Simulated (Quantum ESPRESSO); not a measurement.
# HfB2 (P6/mmm): the B K absorption edge, part 2 of 4

What does one-electron theory with a core hole give for the B K edge of HfB2 (P6/mmm)?

Quantum ESPRESSO 7.5; X-ray absorption near-edge structure, plane-wave PAW PBE, one-electron final states by a Lanczos continued fraction.

So far. Step 2 (The field without a hole): The mesh shows no gap, so the system is treated as a metal and the core electron is put at the Fermi level (neutral cell). Step 3 (Spectrum without a core hole, B atom 2): Main maxima below 24 eV (height): 7.5 eV (1.13), 8.6 eV (1.27), 11.5 eV (1.70), 12.2 eV (1.66), 13.5 eV (1.55) and 16.2 eV (1.68). A K edge sees empty p states on the absorber.

### Step 6. The atom with a core hole

Level of this step: all-electron atom with a core hole and its PAW potential, PBE, scalar-relativistic (Quantum ESPRESSO).

The frozen core must hold the hole, so the absorber gets a data set of its own.

Contents of B.pbe-n-kjpaw-1sch.ld1.in:

```
&input
   title='B', zed=5., rel=1, iswitch=3, dft='PBE',
   config='1s1 2s2 2p1'
/
&inputp
   file_pseudopw='B.pbe-n-kjpaw-1sch.UPF', author='',
   lpaw=.true.,
   pseudotype=3,
   lloc=-1,
   rcloc=1.2,
   which_augfun='PSQ',
   rmatch_augfun_nc=.true.,
   nlcc=.true.,
   new_core_ps=.true.,
   rcore=0.9,
   tm=.true.,
   zval=4,
   lgipaw_reconstruction=.true., use_paw_as_gipaw=.true.
/
4
2S  1  0  2.00  0.00  1.00  1.20  0.0
2S  1  0  0.00  3.00  1.00  1.20  0.0
2P  2  1  1.00  0.00  1.00  1.40  0.0
2P  2  1  0.00  1.50  1.00  1.40  0.0
```

Run with:

```
$ ld1.x < B.pbe-n-kjpaw-1sch.ld1.in > B.pbe-n-kjpaw-1sch.ld1.out
```

The log of the run:

```text
     [... banner and references ...]
PAW data will be used for GIPAW calculation
     --------------------------- All-electron run ----------------------------

     B
     scalar relativistic calculation

     atomic number is  5.00
     dft =PBE   lsd =0 sic =0 latt =0  beta=0.20 tr2=1.0E-14
     Exchange-correlation= PBE
                           (   1   4   3   4   0   0   0)
     mesh =1059 r(mesh) = 101.04461 a.u. xmin = -7.00 dx = 0.01250
     1 Ry =  13.60569312 eV, c = 137.03599908

     n l     nl                  e(Ry)          e(Ha)          e(eV)
     1 0     1S 1( 1.00)       -17.2398        -8.6199      -234.5589
     2 0     2S 1( 2.00)        -1.7450        -0.8725       -23.7422
     2 1     2P 1( 1.00)        -1.2992        -0.6496       -17.6766

     final scf error:  9.9E-15 reached in  22 iterations

     Etot =     -33.986705 Ry,     -16.993352 Ha,    -462.412672 eV

     Ekin =      33.847929 Ry,      16.923964 Ha,     460.524532 eV
     Encl =     -76.249618 Ry,     -38.124809 Ha,   -1037.428905 eV
     Eh   =      13.307689 Ry,       6.653844 Ha,     181.060327 eV
     Exc  =      -4.892704 Ry,      -2.446352 Ha,     -66.568626 eV

     normalization and overlap integrals

     s(1S/1S) =  1.000000  <r> =   0.3092  <r2> =    0.1288  r(max) =   0.2025
     s(1S/2S) = -0.000101
     s(2S/2S) =  1.000000  <r> =   1.5671  <r2> =    2.9165  r(max) =   1.2720
     s(2P/2P) =  1.000000  <r> =   1.4985  <r2> =    2.7995  r(max) =   1.1225

     ------------------------ End of All-electron run ------------------------

     --------------------- Generating PAW atomic setup --------------------

      Generating local potential from pseudized AE potential:
      Matching radius rcloc =   1.2000

[...]
(   1   4   3   4   0   0   0)
     mesh =1059 r(mesh) = 101.04461 a.u. xmin = -7.00 dx = 0.01250
     1 Ry =  13.60569312 eV, c = 137.03599908

     n l     nl                  e(Ry)          e(Ha)          e(eV)
[...]
final scf error:  9.9E-15 reached in  22 iterations

     Etot =     -33.986705 Ry,     -16.993352 Ha,    -462.412672 eV

     Ekin =      33.847929 Ry,      16.923964 Ha,     460.524532 eV
     Encl =     -76.249618 Ry,     -38.124809 Ha,   -1037.428905 eV
     Eh   =      13.307689 Ry,       6.653844 Ha,     181.060327 eV
     Exc  =      -4.892704 Ry,      -2.446352 Ha,     -66.568626 eV

     normalization and overlap integrals

     s(1S/1S) =  1.000000  <r> =   0.3092  <r2> =    0.1288  r(max) =   0.2025
     s(1S/2S) = -0.000101
     s(2S/2S) =  1.000000  <r> =   1.5671  <r2> =    2.9165  r(max) =   1.2720
     s(2P/2P) =  1.000000  <r> =   1.4985  <r2> =    2.7995  r(max) =   1.1225

     ------------------------ End of All-electron run ------------------------

     ---------------------- Testing the pseudopotential ----------------------

     B
     scalar relativistic calculation

     atomic number is  5.00   valence charge is  4.00
     dft = SLA  PW   PBX  PBC   lsd =0 sic =0 latt =0  beta=0.20 tr2=1.0E-14
     mesh =1059 r(mesh) = 101.04461 xmin = -7.00 dx = 0.01250

     n l     nl             e AE (Ry)        e PS (Ry)    De AE-PS (Ry)
     1 0     2S   1( 2.00)       -1.74502       -1.74503        0.00001
     2 1     2P   1( 1.00)       -1.29921       -1.29921        0.00001

     eps = 5.7E-15  iter =  3

     Etot =     -33.986705 Ry,     -16.993352 Ha,    -462.412672 eV
     Etotps =   -12.040305 Ry,      -6.020152 Ha,    -163.816689 eV

     Ekin =       9.819446 Ry,       4.909723 Ha,     133.600368 eV
     Encl =     -22.258225 Ry,     -11.129113 Ha,    -302.838585 eV
     Ehrt =       5.291177 Ry,       2.645588 Ha,      71.990126 eV
     Ecxc =      -4.892702 Ry,      -2.446351 Ha,     -66.568599 eV
     (Ecc =      -0.191856 Ry,      -0.095928 Ha,      -2.610328 eV)

     ---------------------- End of pseudopotential test ----------------------
```

Wall time 0.77 s (1 MPI rank of Intel Xeon 6975P-C (Granite Rapids), shared host); peak memory 0.12 GiB.

### Step 7. Supercell with XCH, B atom 2

The holes are 5.4 Å apart. The excited electron is kept in the cell, where it fills the lowest empty states and screens the hole.

Contents of scf.in:

```
&control
   calculation='scf', prefix='x', pseudo_dir='../pp', outdir='tmp', tprnfor=.true.
/
&system
   ibrav=0, nat=18, ntyp=3, nbnd=68
   ecutwfc=56, ecutrho=360
   occupations='smearing', smearing='mv', degauss=0.015
/
&electrons
   conv_thr=1.8e-07, electron_maxstep=120
   mixing_beta=0.5
/
ATOMIC_SPECIES
Hf 1.0 Hf.pbe-spn-kjpaw.UPF
B0 1.0 B.pbe-n-kjpaw-1sch.UPF
B 1.0 B.pbe-n-kjpaw.UPF
CELL_PARAMETERS angstrom
  4.71000000 2.71931977 0.00000000
  4.71000000 -2.71931977 0.00000000
  0.00000000 0.00000000 -6.96000000
ATOMIC_POSITIONS crystal
Hf   0.00000000 0.00000000 0.00000000
Hf   0.00000000 0.00000000 0.50000000
Hf   0.33333333 0.33333333 0.00000000
Hf   0.33333333 0.33333333 0.50000000
Hf   0.66666667 0.66666667 0.00000000
Hf   0.66666667 0.66666667 0.50000000
B0   0.33333333 0.00000000 0.75000000
B    0.33333333 0.00000000 0.25000000
B    0.66666667 0.33333333 0.75000000
B    0.66666667 0.33333333 0.25000000
B    0.00000000 0.66666667 0.75000000
B    0.00000000 0.66666667 0.25000000
B    0.33333333 0.66666667 0.75000000
B    0.33333333 0.66666667 0.25000000
B    0.66666667 0.00000000 0.75000000
B    0.66666667 0.00000000 0.25000000
B    0.00000000 0.33333333 0.75000000
B    0.00000000 0.33333333 0.25000000
K_POINTS automatic
6 6 4 0 0 0
```

Run with:

```
$ OMP_NUM_THREADS=1 mpirun --oversubscribe --bind-to none -np 4 pw.x -nk 4 -in scf.in > scf.out
```

The log of the run:

```text
     [... banner and references ...]
[banner, memory and clock lines left out]
using ibrav=0 with symmetry is DISCOURAGED, use correct ibrav instead

     G-vector sticks info

     bravais-lattice index     =            0
     lattice parameter (alat)  =      10.2775  a.u.
     unit-cell volume          =    1203.1424 (a.u.)^3
     number of atoms/cell      =           18
     number of atomic types    =            3
     number of electrons       =       109.00
     number of Kohn-Sham states=           68
     kinetic-energy cutoff     =      56.0000  Ry
     charge density cutoff     =     360.0000  Ry
     scf convergence threshold =      1.8E-07
     mixing beta               =       0.5000
     number of iterations used =            8  plain     mixing
     Exchange-correlation= SLA  PW   PBX  PBC
                           (   1   4   3   4   0   0   0)

     celldm(1)=  10.277539  celldm(2)=   0.000000  celldm(3)=   0.000000
     celldm(4)=   0.000000  celldm(5)=   0.000000  celldm(6)=   0.000000

     crystal axes: (cart. coord. in units of alat)
               a(1) = (   0.866025   0.500000   0.000000 )
               a(2) = (   0.866025  -0.500000   0.000000 )
               a(3) = (   0.000000   0.000000  -1.279732 )

     reciprocal axes: (cart. coord. in units 2 pi/alat)
               b(1) = (  0.577350  1.000000  0.000000 )
               b(2) = (  0.577350 -1.000000  0.000000 )
               b(3) = (  0.000000  0.000000 -0.781414 )

     PseudoPot. #1 for Hf:     Pseudo is Projector augmented-wave + core cor, Zval = 12.0

     ../pp/B.pbe-n-kjpaw-1sch.UPF
     Pseudo is Projector augmented-wave + core cor, Zval =  4.0
[...]
negative rho (up, down):  6.630E-03 0.000E+00

     End of self-consistent calculation

          k = 0.0000 0.0000 0.0000 (  8455 PWs)   bands (ev):

   -45.1239 -45.1168 -45.0688 -45.0688 -45.0620 -45.0620 -14.2720 -14.0742
   -14.0742 -14.0472 -14.0248 -14.0248 -14.0220 -14.0108 -13.9915 -13.9915
   -13.9760 -13.9713 -13.8375 -13.8375 -13.4943 -13.4943 -13.4733 -13.4733
[...]
13.9672  13.9672  14.0216  15.0079  15.0079  16.8034  16.8034  17.6304
    17.6304  18.1201  18.1201  18.2250  18.2835  18.7781  19.9256  19.9256
    20.6546  20.7912  20.9524  20.9525

     [... bands of 20 further k-points ...]

     the Fermi energy is    16.9923 ev

!    total energy              =   -4318.26184264 Ry
     total all-electron energy =   -181525.414277 Ry
     estimated scf accuracy    <       0.00000004 Ry
     smearing contrib. (-TS)   =       0.00010893 Ry
     internal energy E=F+TS    =   -4318.26195157 Ry

     The total energy is F=E-TS. E is the sum of the following terms:
     one-electron contribution =     -11.35690995 Ry
     hartree contribution      =      77.16229516 Ry
     xc contribution           =    -286.25018488 Ry
     ewald contribution        =    -592.68966966 Ry
     one-center paw contrib.   =   -3505.12748225 Ry

     convergence has been achieved in  11 iterations

     negative rho (up, down):  6.630E-03 0.000E+00

     Forces acting on atoms (cartesian axes, Ry/au):

     atom    1 type  1   force =     0.00038233    0.00022074   -0.00111184
     atom    2 type  1   force =     0.00038233    0.00022074    0.00111184
     atom    3 type  1   force =    -0.00038233    0.00022074   -0.00111184
[...]
atom   17 type  3   force =     0.00000000    0.02091464    0.00000000
     atom   18 type  3   force =    -0.00000000    0.00232780    0.00000000

     Total force =     0.036567     Total SCF correction =     0.001014

     XML data file, charge density, pseudopotentials, collected wavefunctions
```

Wall time 65 s (4 MPI ranks); peak memory 0.32 GiB; 4.3 min of CPU time.

Energy with the hole: -2469779.081 eV, cores included.

(Part 2 of 4 ends here.)

[Banner, clock and machine lines of the logs are left out without a mark of their own.]

[Logs are printed without paths, hosts, clocks, repeated set-up lines and the standing remarks that a program may print on its own settings, such as how far it seeks lower states.]

[Hosts, paths, dates, database ids (printed as entryN), source tags and the programs' standing remarks are cut or masked in the printed files.]

[Lists of maxima count a maximum above −3 eV only where it reaches 4 % of the highest in the window and stands out from its surroundings by 2 % of it (1.5 % where it reaches 55 %); shoulders and weaker maxima are passed over, and of the rest the first, up to two pre-edge ones and the few strongest are named.]
